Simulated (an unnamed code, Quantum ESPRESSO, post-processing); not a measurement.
Computed results, one entry a study.

```json
{"subject": "Ir chain with one C atom in line: ballistic transmission", "lattice_ang": [[7.5, 0.0, 0.0], [0.0, 7.5, 0.0], [0.0, 0.0, 33.417]], "atoms": [["Ir", 0.5, 0.5, 0.0], ["Ir", 0.5, 0.5, 0.0688], ["Ir", 0.5, 0.5, 0.1377], ["Ir", 0.5, 0.5, 0.2065], ["Ir", 0.5, 0.5, 0.2753], ["Ir", 0.5, 0.5, 0.3441], ["Ir", 0.5, 0.5, 0.413], ["C", 0.5, 0.5, 0.4656], ["Ir", 0.5, 0.5, 0.5182], ["Ir", 0.5, 0.5, 0.587], ["Ir", 0.5, 0.5, 0.6559], ["Ir", 0.5, 0.5, 0.7247], ["Ir", 0.5, 0.5, 0.7935], ["Ir", 0.5, 0.5, 0.8623], ["Ir", 0.5, 0.5, 0.9312]], "method": "plane-wave DFT, PBE, GBRV ultrasoft pseudopotentials (and 3 further levels or steps)", "program": "Quantum ESPRESSO 7.5, the unnamed code and post-processing", "settings_of_one_run": "cutoff 34 Ry, smearing, Marzari-Vanderbilt smearing, smearing width 0.01 Ry, SCF threshold 1.00e-7 Ry, gbrv-pbe-1.5 potentials, 1×1×3 k-mesh, mpi ranks 4, pools 1, omp threads 1", "notes": "The program’s warnings: large negative density. pwcond’s lead, cut out of the junction cell, has fewer channels than the unnamed code’s near -2 eV, so its T is in doubt there. The geometry is as built, not relaxed, and the leads are short. The chain ran without spin polarisation; chains of d metals can be magnetic. Spin-orbit coupling is left out; depending on the atoms that carry the levels of interest, it can split and shift them by tenths of an eV to an eV or more.", "results": {"conductance_from_t_at_the_fermi_level_a_cell": "3.29 G₀", "lead_channels_per_spin": "6.00", "the_same_conductance_by_dft": "3.03 G₀"}}
```

Measured cost of this study's runs, whether or not they are used above (PBE, Ir14C, 15 atoms), on shared hosts:

| program | run | k-mesh | cutoff | hardware | wall time |
| --- | --- | --- | --- | --- | --- |
| unnamed code | SCF and transmission | 1×1×4 | 420 eV | 4 threads of Arm Neoverse V1 | 62 s |

Each time is that of one step. Some steps read the files of earlier runs, which need not all be listed here.

[Logs are printed without paths, hosts, clocks, repeated set-up lines and the standing remarks that a program may print on its own settings, such as how far it seeks lower states.]

[Hosts, paths, dates, database ids (printed as entryN), source tags and the programs' standing remarks are cut or masked in the printed files.]

[Maps of the electrostatic potential energy from the unnamed code leave out the sawtooth potential of an applied field or a dipole correction, so their vacuum need not be flat; planar profiles and work functions include it.]
